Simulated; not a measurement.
# How settings change the result for twisted Ti3C2O2 MXene bilayer, 38.21° (98 atoms)

Aim: see how far forces and energy of twisted Ti3C2O2 MXene bilayer, 38.21° (98 atoms) move when the settings change, and what each change costs. A setting counts as converged where the r.m.s. difference of forces stays under 1 % of the r.m.s. force.

Method: Kohn-Sham DFT, PBE+D3(BJ), PAW (set soft_2), plane waves.

**1. Set-up**

The cell holds 98 atoms: 42 Ti, 28 C and 28 O. Cell: a = 8.043 Å, b = 8.043 Å, c = 30.650 Å, α = 90.0°, β = 90.0°, γ = 120.0°. It derives from Ti3C2O2 (Ti3C2O2 MXene). Ti3C2O2 MXene (a = 3.04 Å) under Ti3C2O2 MXene (a = 3.04 Å), bilayer, commensurate cell of 7 unit cells a layer, twist 38.21 deg; facing planes 2.85 Å apart; 14 Å of vacuum; layers as built, displaced by a Gaussian of 0.01 Å. Regions: layer 1, 49 atoms (21 Ti, 14 C and 14 O); layer 2, 49 atoms (21 Ti, 14 C and 14 O). Vacuum lies along c.

Limits known from the start: The main run has no spin polarisation, so moments on Ti can't form in it, and no Hubbard term.

**2. Plane-wave single point**

This run is the reference for what follows, at a cutoff of 420 eV.

File input.yaml:

```yaml
crystal:
  lattice:
    - [8.0431, 0.0, 0.0]
    - [-4.02155, 6.96553, 0.0]
    - [0.0, 0.0, 30.65]
  atoms:
    - { symbol: Ti, position: [0.99825, 0.99653, 0.34096] }
    - { symbol: C, position: [0.18934, 0.23731, 0.38256] }
    - { symbol: C, position: [0.23695, 0.04776, 0.29972] }
    - { symbol: Ti, position: [0.23903, 0.04885, 0.42366] }
    - { symbol: Ti, position: [0.19043, 0.23894, 0.25699] }
    - { symbol: O, position: [0.00194, 0.00195, 0.45308] }
    - { symbol: O, position: [0.00011, 0.00172, 0.22875] }
    - { symbol: Ti, position: [0.14121, 0.42799, 0.34132] }
    - { symbol: C, position: [0.3326, 0.66496, 0.3821] }
    - { symbol: C, position: [0.37965, 0.4751, 0.29928] }
    - { symbol: Ti, position: [0.3806, 0.47681, 0.42396] }
    - { symbol: Ti, position: [0.3348, 0.66707, 0.25831] }
    - { symbol: O, position: [0.14488, 0.43233, 0.45306] }
    - { symbol: O, position: [0.14308, 0.42901, 0.22798] }
    - { symbol: Ti, position: [0.2852, 0.85724, 0.34143] }
    - { symbol: C, position: [0.47787, 0.09402, 0.38207] }
    - { symbol: C, position: [0.52301, 0.90285, 0.29986] }
    - { symbol: Ti, position: [0.52296, 0.90429, 0.42433] }
    - { symbol: Ti, position: [0.476, 0.09645, 0.2574] }
    - { symbol: O, position: [0.28558, 0.85585, 0.45398] }
    - { symbol: O, position: [0.28437, 0.8569, 0.2283] }
    - { symbol: Ti, position: [0.42678, 0.28383, 0.34085] }
    - { symbol: C, position: [0.61778, 0.52236, 0.38238] }
    - { symbol: C, position: [0.66419, 0.33216, 0.29928] }
    - { symbol: Ti, position: [0.66743, 0.33414, 0.42399] }
    - { symbol: Ti, position: [0.61937, 0.52293, 0.25759] }
    - { symbol: O, position: [0.4272, 0.28402, 0.45355] }
    - { symbol: O, position: [0.42821, 0.28639, 0.22798] }
    - { symbol: Ti, position: [0.57215, 0.71555, 0.34083] }
    - { symbol: C, position: [0.76398, 0.95302, 0.38231] }
    - { symbol: C, position: [0.80777, 0.76013, 0.29949] }
    - { symbol: Ti, position: [0.80795, 0.76267, 0.42501] }
    - { symbol: Ti, position: [0.7647, 0.95327, 0.25745] }
    - { symbol: O, position: [0.57048, 0.71567, 0.45292] }
    - { symbol: O, position: [0.57188, 0.71442, 0.22814] }
    - { symbol: Ti, position: [0.71491, 0.14575, 0.34112] }
    - { symbol: C, position: [0.90248, 0.37878, 0.38217] }
    - { symbol: C, position: [0.95257, 0.18997, 0.29968] }
    - { symbol: Ti, position: [0.95447, 0.18813, 0.42398] }
    - { symbol: Ti, position: [0.90523, 0.38207, 0.25791] }
    - { symbol: O, position: [0.71689, 0.14398, 0.45338] }
    - { symbol: O, position: [0.71674, 0.14227, 0.22849] }
    - { symbol: Ti, position: [0.85717, 0.57153, 0.34161] }
    - { symbol: C, position: [0.04884, 0.81263, 0.3824] }
    - { symbol: C, position: [0.09397, 0.6176, 0.29911] }
    - { symbol: Ti, position: [0.09398, 0.61764, 0.42394] }
    - { symbol: Ti, position: [0.05002, 0.80879, 0.25723] }
    - { symbol: O, position: [0.85736, 0.56993, 0.45303] }
    - { symbol: O, position: [0.85751, 0.5708, 0.22876] }
    - { symbol: Ti, position: [0.85486, 0.28393, 0.65886] }
    - { symbol: C, position: [0.6199, 0.0974, 0.69988] }
    - { symbol: C, position: [0.66828, 0.33296, 0.61737] }
    - { symbol: Ti, position: [0.66387, 0.33306, 0.74248] }
    - { symbol: Ti, position: [0.61877, 0.09405, 0.57561] }
    - { symbol: O, position: [0.85685, 0.2863, 0.77175] }
    - { symbol: O, position: [0.8591, 0.28403, 0.54692] }
    - { symbol: Ti, position: [0.7188, 0.57479, 0.65894] }
    - { symbol: C, position: [0.47676, 0.38087, 0.70053] }
    - { symbol: C, position: [0.5249, 0.62059, 0.61744] }
    - { symbol: Ti, position: [0.52309, 0.6202, 0.74255] }
    - { symbol: Ti, position: [0.47674, 0.38133, 0.57603] }
    - { symbol: O, position: [0.71552, 0.57169, 0.77093] }
    - { symbol: O, position: [0.71483, 0.57064, 0.5464] }
    - { symbol: Ti, position: [0.42459, 0.14152, 0.65873] }
    - { symbol: C, position: [0.19099, 0.95444, 0.70073] }
    - { symbol: C, position: [0.23957, 0.18935, 0.61704] }
    - { symbol: Ti, position: [0.23639, 0.19078, 0.74235] }
    - { symbol: Ti, position: [0.19006, 0.95345, 0.57609] }
    - { symbol: O, position: [0.42849, 0.14487, 0.77151] }
    - { symbol: O, position: [0.42998, 0.14322, 0.5462] }
    - { symbol: Ti, position: [0.57108, 0.85627, 0.65909] }
    - { symbol: C, position: [0.33311, 0.66598, 0.70061] }
    - { symbol: C, position: [0.38035, 0.90597, 0.61801] }
    - { symbol: Ti, position: [0.38046, 0.90454, 0.74236] }
    - { symbol: Ti, position: [0.33312, 0.66727, 0.57513] }
    - { symbol: O, position: [0.56915, 0.85776, 0.77176] }
    - { symbol: O, position: [0.57112, 0.85784, 0.54578] }
    - { symbol: Ti, position: [0.28648, 0.43011, 0.65917] }
    [... 14 atom lines left out ...]
    - { symbol: C, position: [0.90508, 0.52334, 0.70085] }
    - { symbol: C, position: [0.95551, 0.76476, 0.61782] }
    - { symbol: Ti, position: [0.94959, 0.76098, 0.74269] }
    - { symbol: Ti, position: [0.9059, 0.5235, 0.57581] }
    - { symbol: O, position: [0.14215, 0.71284, 0.7715] }
    - { symbol: O, position: [0.14114, 0.71362, 0.54641] }
kpoints:
  mp_grid: { grid: [2, 2, 1] }
hamiltonian:
  xc: pbe
  dispersion: d3bj
scf:
  occupations: { method: fermi_dirac, width: 0.025 }
output:
  forces: true
  populations: true
  dos:
    method: { smearing: { sigma: 0.08 } }
    de: 0.1
    projected:
      site_lists:
        C: [C]
        O: [O]
        Ti: [Ti]
        layer_1: [0, 1, 2, 3, 4, 5, 6, 7, 8, 9, 10, 11, 12, 13, 14, 15, 16, 17, 18, 19, 20, 21, 22, 23, 24, 25, 26, 27, 28, 29, 30, 31, 32, 33, 34, 35, 36, 37, 38, 39, 40, 41, 42, 43, 44, 45, 46, 47, 48]
        layer_2: [49, 50, 51, 52, 53, 54, 55, 56, 57, 58, 59, 60, 61, 62, 63, 64, 65, 66, 67, 68, 69, 70, 71, 72, 73, 74, 75, 76, 77, 78, 79, 80, 81, 82, 83, 84, 85, 86, 87, 88, 89, 90, 91, 92, 93, 94, 95, 96, 97]
  eigenvalues: true
  write_density: true
  write_potential: true
  volumetric_format: npy
  elf: true
```

On the command line:

```console
$ dft run input.yaml --threads 4 --pin off --max-ram 8192MiB --backend cpu --events-out ev --progress --plain --runs-dir out
```

Numbers of over 12 decimals in the logs are rounded to 6 here.

The log of the run:

```text
Engine: dft, aarch64-unknown-linux-gnu
Pseudopotentials: kind: paw
Pseudopotential: Ti, paw, valence charge 12, recommended cutoff 420 eV (normal), Ti.paw
Pseudopotential: C, paw, valence charge 4, recommended cutoff 420 eV (normal), C.paw
Pseudopotential: O, paw, valence charge 6, recommended cutoff 420 eV (normal), O.paw
[... 5 lines on functional and potentials left out ...]
Crystal: 98 atoms, lattice volume = 1717.150 Å³
Basis set: ecut = 420 eV, 33613 PW (Γ), exchange–correlation on 108×108×432 points (8 copies of the dense FFT grid, shifted against one another)
Bands: 490, of which v1, the nominal top of the filled ones, is band 392 counted from 1 (391 counted from 0)
Symmetry: 1 space group operations
Space group: P1 (ITA 1), of the structure as read, at distance tolerance 1.2e-4 Å
k-points: 4
[... 7 lines on functional and potentials left out ...]
Initial density: superposition of atomic densities (neutral atoms: chi_scale 0, normalization atom), corrected by the library's trained network
Initial wavefunctions: pseudopotential atomic-orbital guess
Functional: x = pbe(κ = 0.804, μ = 0.219515), c = pbe(β = 0.066725)
SCF iter   1: F=—  HF=-128027.036045 eV  |F-HF|=—  |Δ(HF+E_count)|=         —  Δρ=6.58e-3  dr2=3.34e0  ethr=1.77e-3  ⟨swp⟩=6.0  Hψ=7881  notcnv=0  defer=232
preconditioner: auto → LDOS  [insulator: Δε(μ)=0.405 eV  Ē_g=8.184 eV  σ=0.025 eV  W_gap=0.57  n_scr=352 (ndim 8)  ℏωp=19.0 eV  f_vac=0.402  D(μ)=27.71/eV (n_scr^D=148)  ε∞_Penn≈6.4  β→1.0]
SCF iter   2: F=—  HF=-128026.802067 eV  |F-HF|=—  |Δ(HF+E_count)|=   2.34e-1  Δρ=4.60e-3  dr2=4.74e-1  ethr=4.25e-4  ⟨swp⟩=2.0  Hψ=2590  notcnv=0  defer=346
SCF iter   3: F=—  HF=-128026.783664 eV  |F-HF|=—  |Δ(HF+E_count)|=   1.84e-2  Δρ=3.39e-3  dr2=4.15e-1  ethr=6.04e-5  ⟨swp⟩=2.2  Hψ=3062  notcnv=0  defer=346
SCF iter   4: F=—  HF=-128026.744474 eV  |F-HF|=—  |Δ(HF+E_count)|=   3.92e-2  Δρ=7.89e-4  dr2=3.72e-2  ethr=5.29e-5  ⟨swp⟩=2.0  Hψ=2423  notcnv=0  defer=346
SCF iter   5: F=—  HF=-128026.739319 eV  |F-HF|=—  |Δ(HF+E_count)|=   5.15e-3  Δρ=4.48e-4  dr2=1.16e-2  ethr=4.74e-6  ⟨swp⟩=3.0  Hψ=2660  notcnv=0  defer=346
SCF iter   6: F=—  HF=-128026.738689 eV  |F-HF|=—  |Δ(HF+E_count)|=   6.30e-4  Δρ=1.63e-4  dr2=1.01e-3  ethr=1.48e-6  ⟨swp⟩=2.0  Hψ=1938  notcnv=0  defer=346
SCF iter   7: F=—  HF=-128026.738763 eV  |F-HF|=—  |Δ(HF+E_count)|=   7.42e-5  Δρ=4.71e-5  dr2=7.07e-5  ethr=1.29e-7  ⟨swp⟩=2.0  Hψ=3011  notcnv=0  defer=346
SCF iter   8: F=—  HF=-128026.741026 eV  |F-HF|=—  |Δ(HF+E_count)|=   2.26e-3  Δρ=3.72e-5  dr2=4.58e-5  ethr=9.02e-9  ⟨swp⟩=3.0  Hψ=3690  notcnv=0  defer=346
SCF iter   9: F=—  HF=-128026.741024 eV  |F-HF|=—  |Δ(HF+E_count)|=   1.53e-6  Δρ=1.70e-5  dr2=6.98e-6  ethr=5.85e-9  ⟨swp⟩=2.0  Hψ=2746  notcnv=0  defer=346
SCF iter  10: F=—  HF=-128026.741024 eV  |F-HF|=—  |Δ(HF+E_count)|=   4.70e-7  Δρ=7.82e-6  dr2=3.21e-6  ethr=8.90e-10  ⟨swp⟩=2.8  Hψ=3117  notcnv=0  defer=346
SCF iter  11: F=—  HF=-128026.741025 eV  |F-HF|=—  |Δ(HF+E_count)|=   6.51e-7  Δρ=1.99e-6  dr2=2.15e-7  ethr=4.10e-10  ⟨swp⟩=2.0  Hψ=2277  notcnv=0  defer=346
SCF iter  12: F=-128026.741026 eV  HF=-128026.741025 eV  |F-HF|=5.74e-8  |Δ(HF+E_count)|=   3.53e-7  Δρ=1.12e-6  dr2=4.71e-8  ethr=1.28e-11  ⟨swp⟩=20.8  Hψ=16841  notcnv=0
SCF 1 converged in 12 iterations: F = -128026.741026 eV  dr2 = 4.71e-8
  greatest PAW one-centre occupation: 0.999 electrons in one spin orbital (limit 2), on the Ti atom at site 66 (counted from 0), in its partial waves of l = 0
WARN: The output density's exchange-correlation potential varies sharply where the density is thin. Do not read a vacuum level from v_tot or v_xc, or from such a field of the output density. On a cell that repeats whose density bears no net charge and no dipole along the vacuum's axis use v_es (v_loc + v_h of the components); [...]
SCF converged after 12 iterations
Free energy (F): -128026.741026 eV
Harris-Foulkes:  -128026.741025 eV  (|F-HF|=5.74e-8)
Internal energy: -128026.691183 eV  (E = F + TS)
E sigma→0 (E₀):  -128026.716104 eV
Entropy (-TS):   -0.049842 eV (-0.509 meV/atom)
Fermi energy:    5.121728 eV
--- Per-component energies (eV) ---
  E_band       = -11977.908787
  E_kinetic    = 18863.052390
  E_local      = -811323.049522  (includes V_loc(G=0)·N_el)
  E_nonlocal   = 2276.760941
  E_hartree    = 397978.459100
  E_xc         = -7573.163285
  E_vxc        = -9517.327440  (∫ρ·V_xc dr)
  E_paw        = -51118.218854  (= ΣΔE_a)
  E_vpaw       = -8234.416765  (= ΣTr[D̂ρ^β])
  E_aug_tail   = 0.075313  (compensation charges beyond the density's cutoff)
  E_ewald      = 322899.610119
  E_disp       = -30.217386  (pairwise vdW)
  E_smearing   = -0.049842  (= −TS)
  E_closure    = -0.000000  (closes the sum)
  Σ components = -128026.741026   (vs F -128026.741026, Δ=0.00e0)
--- Forces (eV/Å), atoms counted from 1 ---
  atom   1  Ti    -0.04412617     0.34018446    -0.11835780
  atom   2  C      0.13083991     0.05947587    -0.66730861
  atom   3  C      0.17230742    -0.07735687     0.35917944
  atom   4  Ti     0.21915398    -0.10885469     0.36767292
  atom   5  Ti    -0.09346681     0.12933795     0.14184508
  atom   6  O     -0.03261789    -0.19739952     0.35115804
  atom   7  O      0.14072093    -0.16690836    -0.42423306
  atom   8  Ti     0.14496945    -0.07227737    -0.29133392
  atom   9  C     -0.04407872     0.19143879    -0.46003857
  atom  10  C      0.05319790     0.06846935     0.68845668
  atom  11  Ti     0.04955693    -0.23243757     0.14371470
  atom  12  Ti     0.06877526    -0.06780718    -0.28501682
  atom  13  O     -0.05823336    -0.24379229     0.25687176
  atom  14  O     -0.01560790    -0.04476882    -0.02798114
[...]
atom  97  O     -0.08140780     0.22871976     0.31510515
  atom  98  O      0.10053472     0.04079009    -0.14176742
  max |Σ_I F_I| component: 1.36e-5 eV/Å
--- Band table (eV) ---
  k-point 0: bands = ["-52.3707", "-52.3334", "-52.3284", "-52.3192", [... 474 levels ...], "7.8391", "7.8425", "7.9145", "7.9159", "7.9196", "7.9280", "7.9336", "7.9377", "7.9389", "7.9435", "7.9558", "7.9674"]
[...]
--- Löwdin populations: 98 sites ---
  site symbol       q [e]
     0     Ti     11.1427
     1      C      4.8459
     2      C      4.8494
[...]
97      O      6.6039
  spilling = 0.003377 (of n_electrons = 784.000000)
```

It took 3.7 min on 4 threads of Arm Neoverse V2, shared host; peak memory 5.5 GiB; 14 min of CPU time.

The column dr2 measures how far the density is from self-consistency, as an energy; F and HF (Harris–Foulkes) agree once it is small.

The program notes that it cut back its work space to fit the memory limit and the exchange-correlation potential is rough where the density is thin.

Numbers from this run:

| Property | Result |
| --- | --- |
| free energy | -128026.7410 eV |
| free energy per atom | -1306.3953 eV/atom |
| SCF cycles | 12 |
| r.m.s. force component | 0.2493 eV/Å |
| longest force | 0.8811 eV/Å |
| Fermi energy | 5.122 eV |
| levels partly filled by over 2 per cent | 7 |
| potential in mid-vacuum, over the Fermi level | 5.98 eV |
| potential 4.5 Å over the upper face | 5.982 eV |
| potential 4.5 Å under the lower face | 5.979 eV |
| spilling of the projection | 0.003377 |

The r.m.s. force component of 0.25 eV/Å sets the scale for the differences below.

**3. Accuracy low**

The program's preset is set to low. The cutoff stays at 420 eV, so this doesn't test the plane-wave basis.

input.yaml, as its differences from that of step 2:

```diff
@@ -28,5 +28,2 @@
   eigenvalues: true
-  write_density: true
-  write_potential: true
-  volumetric_format: npy
-  elf: true
+accuracy: low
```

The log of the run:

```text
[...]
Crystal: 98 atoms, lattice volume = 1717.150 Å³
Basis set: ecut = 420 eV, 33613 PW (Γ), exchange–correlation on 108×108×432 points (8 copies of the dense FFT grid, shifted against one another)
Bands: 490, of which v1, the nominal top of the filled ones, is band 392 counted from 1 (391 counted from 0)
Symmetry: 1 space group operations
[...]
k-points: 4
[...]
SCF iter   1: F=—  HF=-128027.036045 eV  |F-HF|=—  |Δ(HF+E_count)|=         —  Δρ=6.58e-3  dr2=3.34e0  ethr=1.77e-3  ⟨swp⟩=6.0  Hψ=7881  notcnv=0  defer=232
[...]
SCF iter  12: F=-128026.741026 eV  HF=-128026.741025 eV  |F-HF|=5.69e-8  |Δ(HF+E_count)|=   3.53e-7  Δρ=1.12e-6  dr2=4.73e-8  ethr=1.28e-11  ⟨swp⟩=15.0  Hψ=9697  notcnv=0
SCF 1 converged in 12 iterations: F = -128026.741026 eV  dr2 = 4.73e-8
[...]
SCF converged after 12 iterations
Free energy (F): -128026.741026 eV
[...]
Internal energy: -128026.691183 eV  (E = F + TS)
E sigma→0 (E₀):  -128026.716104 eV
Entropy (-TS):   -0.049842 eV (-0.509 meV/atom)
Fermi energy:    5.121728 eV
[...]
--- Forces (eV/Å), atoms counted from 1 ---
  atom   1  Ti    -0.04412600     0.34018442    -0.11835847
  atom   2  C      0.13083989     0.05947598    -0.66730901
  atom   3  C      0.17230725    -0.07735681     0.35917937
  atom   4  Ti     0.21915379    -0.10885467     0.36767205
  atom   5  Ti    -0.09346699     0.12933787     0.14184485
  atom   6  O     -0.03261814    -0.19739969     0.35115800
  atom   7  O      0.14072088    -0.16690792    -0.42423235
  atom   8  Ti     0.14496937    -0.07227735    -0.29133475
  atom   9  C     -0.04407862     0.19143881    -0.46003893
  atom  10  C      0.05319790     0.06846912     0.68845675
  atom  11  Ti     0.04955713    -0.23243750     0.14371370
  atom  12  Ti     0.06877536    -0.06780694    -0.28501847
  atom  13  O     -0.05823333    -0.24379232     0.25687210
  atom  14  O     -0.01560748    -0.04476948    -0.02798095
[...]
atom  97  O     -0.08140795     0.22871919     0.31510483
  atom  98  O      0.10053525     0.04078979    -0.14176721
  max |Σ_I F_I| component: 2.04e-5 eV/Å
--- Band table (eV) ---
[...]
--- Löwdin populations: 98 sites ---
  site symbol       q [e]
     0     Ti     11.1427
     1      C      4.8459
     2      C      4.8494
[...]
97      O      6.6039
  spilling = 0.003377 (of n_electrons = 784.000000)
```

Elapsed: 3.5 min, on 4 threads; peak memory 5.5 GiB; 13 min of CPU time.

Forces differ from the reference by 0 meV/Å r.m.s., 2.0e-4 % of their size. The change had no effect here: energy, forces and cycles are those of the reference.

**4. Γ point alone**

Dropping to Γ tests how far the cell itself samples the zone.

input.yaml, as its differences from that of step 3:

```diff
@@ -8,3 +8,3 @@
 kpoints:
-  mp_grid: { grid: [2, 2, 1] }
+  mp_grid: { grid: [1, 1, 1] }
 hamiltonian:
@@ -18,3 +18,3 @@
   dos:
-    method: { smearing: { sigma: 0.08 } }
+    method: { smearing: { sigma: 0.15 } }
     de: 0.1
@@ -28,2 +28 @@
   eigenvalues: true
-accuracy: low
```

The log of the run:

```text
[...]
Crystal: 98 atoms, lattice volume = 1717.150 Å³
Basis set: ecut = 420 eV, 33613 PW (Γ), exchange–correlation on 108×108×432 points (8 copies of the dense FFT grid, shifted against one another)
Bands: 490, of which v1, the nominal top of the filled ones, is band 392 counted from 1 (391 counted from 0)
Symmetry: 1 space group operations
[...]
k-points: 1
[...]
SCF iter   1: F=—  HF=-128024.095110 eV  |F-HF|=—  |Δ(HF+E_count)|=         —  Δρ=9.67e-3  dr2=4.89e0  ethr=1.77e-3  ⟨swp⟩=6.0  Hψ=2026  notcnv=0  defer=24
[...]
SCF iter  12: F=-128023.553557 eV  HF=-128023.553558 eV  |F-HF|=5.78e-8  |Δ(HF+E_count)|=   5.47e-8  Δρ=8.63e-7  dr2=7.83e-8  ethr=1.28e-11  ⟨swp⟩=14.0  Hψ=2127  notcnv=0
SCF 1 converged in 12 iterations: F = -128023.553557 eV  dr2 = 7.83e-8
[...]
SCF converged after 12 iterations
Free energy (F): -128023.553557 eV
[...]
Internal energy: -128023.437112 eV  (E = F + TS)
E sigma→0 (E₀):  -128023.495335 eV
Entropy (-TS):   -0.116445 eV (-1.188 meV/atom)
Fermi energy:    5.767243 eV
[...]
--- Forces (eV/Å), atoms counted from 1 ---
  atom   1  Ti    -0.00471047     0.27858857    -0.24802399
  atom   2  C      0.06116189     0.02906078    -0.41957687
  atom   3  C      0.11401908    -0.29189969     0.23626088
  atom   4  Ti     0.23949264     0.06711907     0.03599973
  atom   5  Ti     0.05118964     0.45516913     0.46289392
  atom   6  O     -0.05121061    -0.30897896     0.53455992
  atom   7  O      0.01281702    -0.30320056    -0.62686714
  atom   8  Ti     0.31018850     0.09829059    -0.32484849
  atom   9  C     -0.06494648    -0.01053194    -0.23055304
  atom  10  C     -0.10175728    -0.23033176     0.49847087
  atom  11  Ti     0.02736062    -0.10719941    -0.26590857
  atom  12  Ti     0.25304367     0.24840877     0.24440380
  atom  13  O     -0.10927034    -0.24185390     0.51747187
  atom  14  O     -0.10048328    -0.22881346    -0.32225147
[...]
atom  97  O      0.14771502     0.19409686     0.52511181
  atom  98  O      0.24918448     0.06491822    -0.34852452
  max |Σ_I F_I| component: 3.58e-4 eV/Å
--- Band table (eV) ---
[...]
--- Löwdin populations: 98 sites ---
  site symbol       q [e]
     0     Ti     11.1287
     1      C      4.8580
     2      C      4.8618
[...]
97      O      6.6113
  spilling = 0.003442 (of n_electrons = 784.000000)
```

Elapsed: 39 s, on 4 threads; peak memory 2.5 GiB; 2.5 min of CPU time.

Forces differ from the reference by 227 meV/Å r.m.s., 91 % of their size, far over a tolerance of 1 %; the energy by +33 meV/atom. The setting is coarser than the default on purpose.

(Part 1 of 2 ends here.)

[Logs are printed without paths, hosts, clocks, repeated set-up lines and the standing remarks that a program may print on its own settings, such as how far it seeks lower states.]

[Hosts, paths, dates, database ids (printed as entryN), source tags and the programs' standing remarks are cut or masked in the printed files.]
